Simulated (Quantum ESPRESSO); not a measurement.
# Band extrema and thermoelectric coefficients of GaN (3C polytype, cell built by hand), part 4 of 5

Aim: where do the bands of GaN (3C polytype, cell built by hand) have their extrema, how heavy are electrons and holes, and what Seebeck coefficient follows?

Quantum ESPRESSO 7.5; DFT PBEsol, scalar-relativistic, plane waves, GBRV ultrasoft pseudopotentials.

So far, gap on the ground-state mesh (eV): step 2 (a first look on a coarse mesh) 1.67; step 3 (relaxing the structure) 1.73. The relaxed cell has a = 4.496 Å (conventional setting).

**5. Band mesh and path**

Transport needs the bands over the whole zone. They are solved at fixed density on 18×18×18 points, with empty bands.

Input file nscf.in:

```
&control
  verbosity = 'high'
   calculation = 'nscf'
   prefix = 'x'
   outdir = './tmp'
   pseudo_dir = './pseudo'
/
&system
  nbnd = 20
   ibrav = 0
   nat = 2
   ntyp = 2
   ecutwfc = 45.0
   ecutrho = 270.0
   occupations = 'fixed'
/
&electrons
  diago_full_acc = .true.
  diago_thr_init = 1.0d-9
   conv_thr = 1.0d-12
   mixing_beta = 0.7
   electron_maxstep = 100
/
ATOMIC_SPECIES
 Ga     69.7230  Ga.upf
 N      14.0070  N.upf
CELL_PARAMETERS angstrom
     0.000000000    2.247966656    2.247966656
     2.247966656    0.000000000    2.247966656
     2.247966656    2.247966656    0.000000000
ATOMIC_POSITIONS crystal
 Ga     0.000000000   0.000000000   0.000000000
 N      0.750000000   0.750000000   0.750000000
K_POINTS automatic
 18 18 18 0 0 0
```

Command:

```sh
> OMP_NUM_THREADS=1 mpirun -n 4 pw.x -nk 4 -in nscf.in > nscf.out
```

Log:

```text
[banner, memory and clock lines left out]
Program PWSCF v.7.5

     Atomic positions and unit cell read from directory:
     ./tmp/x.save/

     Message from routine setup:
     using ibrav=0 with symmetry is DISCOURAGED, use correct ibrav instead

     G-vector sticks info

     bravais-lattice index     =            0
     lattice parameter (alat)  =       6.0076  a.u.
     unit-cell volume          =     153.3191 (a.u.)^3
     number of atoms/cell      =            2
     number of atomic types    =            2
     number of electrons       =        24.00
     number of Kohn-Sham states=           20
     kinetic-energy cutoff     =      45.0000  Ry
     charge density cutoff     =     270.0000  Ry
     Exchange-correlation= SLA  PW   PSX  PSC
                           (   1   4  10   8   0   0   0)

     celldm(1)=   6.007638  celldm(2)=   0.000000  celldm(3)=   0.000000
     celldm(4)=   0.000000  celldm(5)=   0.000000  celldm(6)=   0.000000

     crystal axes: (cart. coord. in units of alat)
               a(1) = (   0.000000   0.707107   0.707107 )
               a(2) = (   0.707107   0.000000   0.707107 )
               a(3) = (   0.707107   0.707107   0.000000 )

     reciprocal axes: (cart. coord. in units 2 pi/alat)
               b(1) = ( -0.707107  0.707107  0.707107 )
               b(2) = (  0.707107 -0.707107  0.707107 )
               b(3) = (  0.707107  0.707107 -0.707107 )

     PseudoPot. # 1 for Ga read from file:
     ./pseudo/Ga.upf
     Pseudo is Ultrasoft + core correction, Zval = 19.0
     Using radial grid of  871 points,  6 beta functions with:
                l(1) =   0
                l(2) =   0
                l(3) =   1
                l(4) =   1
                l(5) =   2
                l(6) =   2
     Q(r) pseudized with  8 coefficients,  rinner =    1.250   1.250   1.250
                                                       1.250   1.250

     PseudoPot. # 2 for N  read from file:
     ./pseudo/N.upf
     Pseudo is Ultrasoft + core correction, Zval =  5.0
     Using radial grid of  729 points,  4 beta functions with:
                l(1) =   0
                l(2) =   0
                l(3) =   1
                l(4) =   1
     Q(r) pseudized with  8 coefficients,  rinner =    0.900   0.900   0.900

     atomic species   valence    mass     pseudopotential
     Ga               19.00    69.72300     Ga( 1.00)
     N                 5.00    14.00700     N ( 1.00)

     24 Sym. Ops. (no inversion) found

   Cartesian axes

     site n.     atom                  positions (alat units)
         1        Ga     tau(   1) = (   0.0000000   0.0000000   0.0000000  )
         2        N      tau(   2) = (   1.0606602   1.0606602   1.0606602  )

   Crystallographic axes

     site n.     atom                  positions (cryst. coord.)
         1        Ga     tau(   1) = (  0.0000000  0.0000000  0.0000000  )
         2        N      tau(   2) = (  0.7500000  0.7500000  0.7500000  )

     number of k points=   195
                       cart. coord. in units 2pi/alat
        k(    1) = (   0.0000000   0.0000000   0.0000000), wk =   0.0003429
        k(    2) = (   0.0392837   0.0392837  -0.0392837), wk =   0.0027435
        k(    3) = (   0.0785674   0.0785674  -0.0785674), wk =   0.0027435
        k(    4) = (   0.1178511   0.1178511  -0.1178511), wk =   0.0027435
        k(    5) = (   0.1571348   0.1571348  -0.1571348), wk =   0.0027435
        k(    6) = (   0.1964186   0.1964186  -0.1964186), wk =   0.0027435
        [...]

                       cryst. coord.
        k(    1) = (   0.0000000   0.0000000   0.0000000), wk =   0.0003429
        k(    2) = (  -0.0000000  -0.0000000   0.0555556), wk =   0.0027435
        k(    3) = (  -0.0000000  -0.0000000   0.1111111), wk =   0.0027435
        k(    4) = (  -0.0000000  -0.0000000   0.1666667), wk =   0.0027435
        k(    5) = (  -0.0000000  -0.0000000   0.2222222), wk =   0.0027435
        k(    6) = (   0.0000000   0.0000000   0.2777778), wk =   0.0027435
        [...]

     Dense  grid:    11575 G-vectors     FFT dimensions: (  32,  32,  32)

     Smooth grid:     6231 G-vectors     FFT dimensions: (  25,  25,  25)

     Dynamical RAM for                 wfc:       0.24 MB

     Dynamical RAM for     wfc (w. buffer):       0.24 MB

     Dynamical RAM for           str. fact:       0.35 MB

     Dynamical RAM for           local pot:       0.00 MB

     Dynamical RAM for          nlocal pot:       0.31 MB

     Dynamical RAM for                qrad:       2.64 MB

     Dynamical RAM for          rho,v,vnew:       1.28 MB

     Dynamical RAM for           G-vectors:       0.71 MB

     Dynamical RAM for          h,s,v(r/c):       0.07 MB

     Dynamical RAM for          <psi|beta>:       0.01 MB

     Dynamical RAM for                 psi:       0.48 MB

     Dynamical RAM for                hpsi:       0.48 MB

     Dynamical RAM for                spsi:       0.48 MB

     Dynamical RAM for      wfcinit/wfcrot:       0.49 MB

     Dynamical RAM for           addusdens:       8.39 MB

     Check: negative core charge=   -0.000001

     The potential is recalculated from file :
     ./tmp/x.save/charge-density

     Starting wfcs are   16 randomized atomic wfcs +    4 random wfcs

     Band Structure Calculation
     Davidson diagonalization with overlap

     Computing kpt #:     1  of    49 on this pool

     Computing kpt #:     2  of    49 on this pool

     Computing kpt #:     3  of    49 on this pool

     Computing kpt #:     4  of    49 on this pool

     Computing kpt #:     5  of    49 on this pool

     Computing kpt #:     6  of    49 on this pool

     Computing kpt #:     7  of    49 on this pool

     Computing kpt #:     8  of    49 on this pool

     Computing kpt #:     9  of    49 on this pool

     Computing kpt #:    10  of    49 on this pool

     Computing kpt #:    11  of    49 on this pool

     Computing kpt #:    12  of    49 on this pool

     Computing kpt #:    13  of    49 on this pool

     Computing kpt #:    14  of    49 on this pool

     Computing kpt #:    15  of    49 on this pool

     Computing kpt #:    16  of    49 on this pool

[...]
Computing kpt #:    42  of    49 on this pool

     Computing kpt #:    43  of    49 on this pool

     Computing kpt #:    44  of    49 on this pool

     Computing kpt #:    45  of    49 on this pool

     Computing kpt #:    46  of    49 on this pool

     Computing kpt #:    47  of    49 on this pool

     Computing kpt #:    48  of    49 on this pool

     Computing kpt #:    49  of    49 on this pool

     ethr =  1.00E-09,  avg # of iterations = 26.6

     End of band structure calculation

          k = 0.0000 0.0000 0.0000 (   749 PWs)   bands (ev):

   -81.6780 -81.6780 -81.6780  -5.1755  -2.6021  -2.6021  -2.6021  -2.2676
    -2.2676  10.8169  10.8169  10.8169  12.5485  21.0746  21.0746  21.0746
    28.2930  29.5025  29.5025  29.5025

          k = 0.0393 0.0393-0.0393 (   773 PWs)   bands (ev):

   -81.6788 -81.6784 -81.6784  -5.1391  -2.5976  -2.5976  -2.5916  -2.2682
    -2.2682  10.3884  10.7820  10.7820  12.8997  20.8951  21.1307  21.1307
    28.4381  28.8336  28.8336  29.3840

          k = 0.0786 0.0786-0.0786 (   785 PWs)   bands (ev):

   -81.6793 -81.6788 -81.6788  -5.0347  -2.5850  -2.5850  -2.5553  -2.2692
    -2.2692   9.5225  10.6838  10.6838  13.5330  20.4733  21.2745  21.2745
    28.0534  28.0534  28.0894  30.0152

          k = 0.1179 0.1179-0.1179 (   791 PWs)   bands (ev):

   -81.6796 -81.6790 -81.6790  -4.8778  -2.5670  -2.5670  -2.4797  -2.2693
    -2.2693   8.5156  10.5393  10.5393  14.1506  20.0136  21.4374  21.4374
    27.4407  27.5536  27.5536  31.3064

     [... levels at further points cut ...]
          k =-0.7071 0.3143 0.0000 (   772 PWs)   bands (ev):

   -81.6797 -81.6796 -81.6795  -4.0239  -2.4523  -2.4178  -2.2674  -2.2492
    -0.2832   5.0165   7.0751   7.1093  16.8133  19.1725  21.2135  21.8068
    26.0200  30.1633  34.3785  34.9912

     highest occupied, lowest unoccupied level (ev):    10.8169   12.5485

     XML data file, pseudopotentials, collected wavefunctions
```

Elapsed: 6.3 s, on 4 MPI ranks of Arm Neoverse V2, shared host; peak memory 0.08 GiB.

Numbers from this step:

```yaml
gap_on_the_band_mesh: 1.732 eV
```

**6. Bands along a path**

The levels are followed along a path through the zone.

A path through the symmetry points, for the eye.

bands.in, as its differences from nscf.in of step 5:

```diff
@@ -2,3 +2,3 @@
   verbosity = 'high'
-   calculation = 'nscf'
+   calculation = 'bands'
    prefix = 'x'
@@ -33,3 +33,12 @@
  N      0.750000000   0.750000000   0.750000000
-K_POINTS automatic
- 18 18 18 0 0 0
+K_POINTS crystal
+ 50
+   0.000000000  0.000000000  0.000000000 1
+  -0.062500000 -0.062500000  0.000000000 1
+  -0.125000000 -0.125000000  0.000000000 1
+  -0.187500000 -0.187500000  0.000000000 1
+  -0.250000000 -0.250000000  0.000000000 1
+  -0.312500000 -0.312500000  0.000000000 1
+  -0.375000000 -0.375000000  0.000000000 1
+  -0.437500000 -0.437500000  0.000000000 1
+      [... 42 more points cut here ...]
```

Command:

```sh
> OMP_NUM_THREADS=1 mpirun -n 4 pw.x -nk 4 -in bands.in > bands.out
```

Log:

```text
[banner, memory and clock lines left out]
Program PWSCF v.7.5

     Atomic positions and unit cell read from directory:
     ./tmp/x.save/

     Message from routine setup:
     using ibrav=0 with symmetry is DISCOURAGED, use correct ibrav instead

     G-vector sticks info

     bravais-lattice index     =            0
     lattice parameter (alat)  =       6.0076  a.u.
     unit-cell volume          =     153.3191 (a.u.)^3
     number of atoms/cell      =            2
     number of atomic types    =            2
     number of electrons       =        24.00
     number of Kohn-Sham states=           20
     kinetic-energy cutoff     =      45.0000  Ry
     charge density cutoff     =     270.0000  Ry
     Exchange-correlation= SLA  PW   PSX  PSC
                           (   1   4  10   8   0   0   0)

     celldm(1)=   6.007638  celldm(2)=   0.000000  celldm(3)=   0.000000
     celldm(4)=   0.000000  celldm(5)=   0.000000  celldm(6)=   0.000000

     crystal axes: (cart. coord. in units of alat)
               a(1) = (   0.000000   0.707107   0.707107 )
               a(2) = (   0.707107   0.000000   0.707107 )
               a(3) = (   0.707107   0.707107   0.000000 )

     reciprocal axes: (cart. coord. in units 2 pi/alat)
               b(1) = ( -0.707107  0.707107  0.707107 )
               b(2) = (  0.707107 -0.707107  0.707107 )
               b(3) = (  0.707107  0.707107 -0.707107 )

     PseudoPot. # 1 for Ga read from file:
     ./pseudo/Ga.upf
     Pseudo is Ultrasoft + core correction, Zval = 19.0
     Using radial grid of  871 points,  6 beta functions with:
                l(1) =   0
                l(2) =   0
                l(3) =   1
                l(4) =   1
                l(5) =   2
                l(6) =   2
     Q(r) pseudized with  8 coefficients,  rinner =    1.250   1.250   1.250
                                                       1.250   1.250

     PseudoPot. # 2 for N  read from file:
     ./pseudo/N.upf
     Pseudo is Ultrasoft + core correction, Zval =  5.0
     Using radial grid of  729 points,  4 beta functions with:
                l(1) =   0
                l(2) =   0
                l(3) =   1
                l(4) =   1
     Q(r) pseudized with  8 coefficients,  rinner =    0.900   0.900   0.900

     atomic species   valence    mass     pseudopotential
     Ga               19.00    69.72300     Ga( 1.00)
     N                 5.00    14.00700     N ( 1.00)

     24 Sym. Ops. (no inversion) found

   Cartesian axes

     site n.     atom                  positions (alat units)
         1        Ga     tau(   1) = (   0.0000000   0.0000000   0.0000000  )
         2        N      tau(   2) = (   1.0606602   1.0606602   1.0606602  )

   Crystallographic axes

     site n.     atom                  positions (cryst. coord.)
         1        Ga     tau(   1) = (  0.0000000  0.0000000  0.0000000  )
         2        N      tau(   2) = (  0.7500000  0.7500000  0.7500000  )

     number of k points=    50
                       cart. coord. in units 2pi/alat
        k(    1) = (   0.0000000   0.0000000   0.0000000), wk =   0.0400000
        k(    2) = (   0.0000000   0.0000000  -0.0883883), wk =   0.0400000
        k(    3) = (   0.0000000   0.0000000  -0.1767767), wk =   0.0400000
        k(    4) = (   0.0000000  -0.0000000  -0.2651650), wk =   0.0400000
        k(    5) = (   0.0000000   0.0000000  -0.3535534), wk =   0.0400000
        k(    6) = (  -0.0000000   0.0000000  -0.4419417), wk =   0.0400000
        [...]

                       cryst. coord.
        k(    1) = (   0.0000000   0.0000000   0.0000000), wk =   0.0400000
        k(    2) = (  -0.0625000  -0.0625000   0.0000000), wk =   0.0400000
        k(    3) = (  -0.1250000  -0.1250000   0.0000000), wk =   0.0400000
        k(    4) = (  -0.1875000  -0.1875000   0.0000000), wk =   0.0400000
        k(    5) = (  -0.2500000  -0.2500000   0.0000000), wk =   0.0400000
        k(    6) = (  -0.3125000  -0.3125000   0.0000000), wk =   0.0400000
        [...]

     Dense  grid:    11575 G-vectors     FFT dimensions: (  32,  32,  32)

     Smooth grid:     6231 G-vectors     FFT dimensions: (  25,  25,  25)

     Dynamical RAM for                 wfc:       0.24 MB

     Dynamical RAM for     wfc (w. buffer):       0.24 MB

     Dynamical RAM for           str. fact:       0.35 MB

     Dynamical RAM for           local pot:       0.00 MB

     Dynamical RAM for          nlocal pot:       0.31 MB

     Dynamical RAM for                qrad:       2.64 MB

     Dynamical RAM for          rho,v,vnew:       1.28 MB

     Dynamical RAM for           G-vectors:       0.71 MB

     Dynamical RAM for          h,s,v(r/c):       0.07 MB

     Dynamical RAM for          <psi|beta>:       0.01 MB

     Dynamical RAM for                 psi:       0.48 MB

     Dynamical RAM for                hpsi:       0.48 MB

     Dynamical RAM for                spsi:       0.48 MB

     Dynamical RAM for      wfcinit/wfcrot:       0.49 MB

     Dynamical RAM for           addusdens:       8.39 MB

     Check: negative core charge=   -0.000001

     The potential is recalculated from file :
     ./tmp/x.save/charge-density

     Starting wfcs are   16 randomized atomic wfcs +    4 random wfcs

     Band Structure Calculation
     Davidson diagonalization with overlap

     Computing kpt #:     1  of    13 on this pool

     Computing kpt #:     2  of    13 on this pool

     Computing kpt #:     3  of    13 on this pool

     Computing kpt #:     4  of    13 on this pool

     Computing kpt #:     5  of    13 on this pool

     Computing kpt #:     6  of    13 on this pool

     Computing kpt #:     7  of    13 on this pool

     Computing kpt #:     8  of    13 on this pool

     Computing kpt #:     9  of    13 on this pool

     Computing kpt #:    10  of    13 on this pool

     Computing kpt #:    11  of    13 on this pool

     Computing kpt #:    12  of    13 on this pool

     Computing kpt #:    13  of    13 on this pool

     ethr =  1.00E-09,  avg # of iterations = 25.5

     End of band structure calculation

          k = 0.0000 0.0000 0.0000 (   749 PWs)   bands (ev):

   -81.6780 -81.6780 -81.6780  -5.1755  -2.6021  -2.6021  -2.6021  -2.2676
    -2.2676  10.8169  10.8169  10.8169  12.5485  21.0746  21.0746  21.0746
    28.2930  29.5025  29.5025  29.5025

          k = 0.0000 0.0000-0.0884 (   785 PWs)   bands (ev):

   -81.6793 -81.6786 -81.6786  -5.1143  -2.5916  -2.5916  -2.5901  -2.2724
    -2.2646  10.2747  10.6856  10.6856  13.1072  20.7070  21.2072  21.2072
    27.4335  28.9674  29.7782  29.7782

          k = 0.0000 0.0000-0.1768 (   789 PWs)   bands (ev):

   -81.6795 -81.6790 -81.6790  -4.9421  -2.5609  -2.5609  -2.5477  -2.2822
    -2.2560   9.3329  10.3286  10.3286  14.0610  19.8560  21.5784  21.5784
    25.2223  30.4045  30.5904  30.5904

          k = 0.0000-0.0000-0.2652 (   785 PWs)   bands (ev):

   -81.6797 -81.6790 -81.6790  -4.6957  -2.5134  -2.5134  -2.4728  -2.2664
    -2.2431   8.3493   9.8336   9.8336  14.9174  18.9053  22.1265  22.1265
    23.4296  31.3613  31.8969  31.8969

     [... levels at further points cut ...]
          k = 0.0000 0.0000-0.7071 (   790 PWs)   bands (ev):

   -81.6802 -81.6800 -81.6800  -4.0262  -2.5177  -2.2866  -2.2866  -2.1880
    -0.5770   4.6008   8.0564   8.0564  14.0466  17.4098  22.4355  24.7768
    24.7768  32.6142  35.4508  36.3875

     XML data file, pseudopotentials, collected wavefunctions
```

Elapsed: 2.2 s, on 4 MPI ranks; peak memory 0.08 GiB; 8.5 s of CPU time.

The electronic bands at the labelled points (eV, zero at the Fermi or highest occupied level of the dense run; v1 is the highest filled band, c1 the lowest empty one):

| point | v3 | v2 | v1 | c1 | c2 |
| --- | --- | --- | --- | --- | --- |
| Γ | 0.00 | 0.00 | 0.00 | 1.73 | 10.26 |
| halfway | -3.44 | -1.52 | -1.52 | 4.53 | 7.35 |
| X | -6.22 | -2.76 | -2.76 | 3.23 | 6.59 |
| halfway | -6.12 | -3.42 | -2.62 | 3.83 | 7.06 |
| U | -5.96 | -4.35 | -2.22 | 4.89 | 7.86 |
| jump to K | -5.96 | -4.35 | -2.22 | 4.89 | 7.86 |
| halfway | -4.23 | -2.17 | -0.55 | 5.22 | 8.44 |
| Γ | 0.00 | 0.00 | 0.00 | 1.73 | 10.26 |
| halfway | -3.90 | -0.53 | -0.53 | 4.05 | 8.72 |
| L | -7.16 | -0.99 | -0.99 | 4.61 | 8.66 |
| halfway | -6.53 | -3.06 | -1.81 | 6.62 | 6.92 |
| W | -5.78 | -3.78 | -3.73 | 6.13 | 8.42 |
| halfway | -6.03 | -3.29 | -3.25 | 4.47 | 7.44 |
| X | -6.22 | -2.76 | -2.76 | 3.23 | 6.59 |

The electronic bands as a text plot (rows in eV, shown from -7.2 to 6.6 only):

```
    6.3 |            +        ++                       ++++
    5.7 |                  +                         +     ++
    5.2 |                 +     +                   +
    4.6 |     ++++       +                   +++++++         +
    4.0 |    +    +    ++        ++         +                 +
    3.4 |  ++      ++++            ++      +                   ++
    2.9 |                                ++
    2.3 | +                          +  +
    1.7 |+                            ++
    1.1 |
    0.6 |
    0.0 |**                      **********
   -0.6 | ***                   *  ***  *  ****
   -1.1 |    *              **** **            ******
   -1.7 |  ** **           *       **    **         ***
   -2.3 |    *  ***     ***     *                    * *
   -2.9 |          *****      ** **        *          * *     ***
   -3.4 |     **       **                              * * ***
   -4.0 |                *  **  *           *           ****
   -4.6 |       **        **
   -5.2 |         *           **             **
   -5.7 |          **    *****                          *****
   -6.3 |            ****                      *      **     ****
   -6.9 |                                       ******
         Γ           X  U|K            Γ         L        W     X
```

On this path the gap is direct, 1.73 eV, with the valence top at Γ and the conduction bottom at Γ.

(Continued in part 5 of 5.)

[Launcher and loader lines and one remark on files are left out of these logs.]

[Logs are printed without paths, hosts, clocks, repeated set-up lines and the standing remarks that a program may print on its own settings, such as how far it seeks lower states.]

[Hosts, paths, dates, database ids (printed as entryN), source tags and the programs' standing remarks are cut or masked in the printed files.]
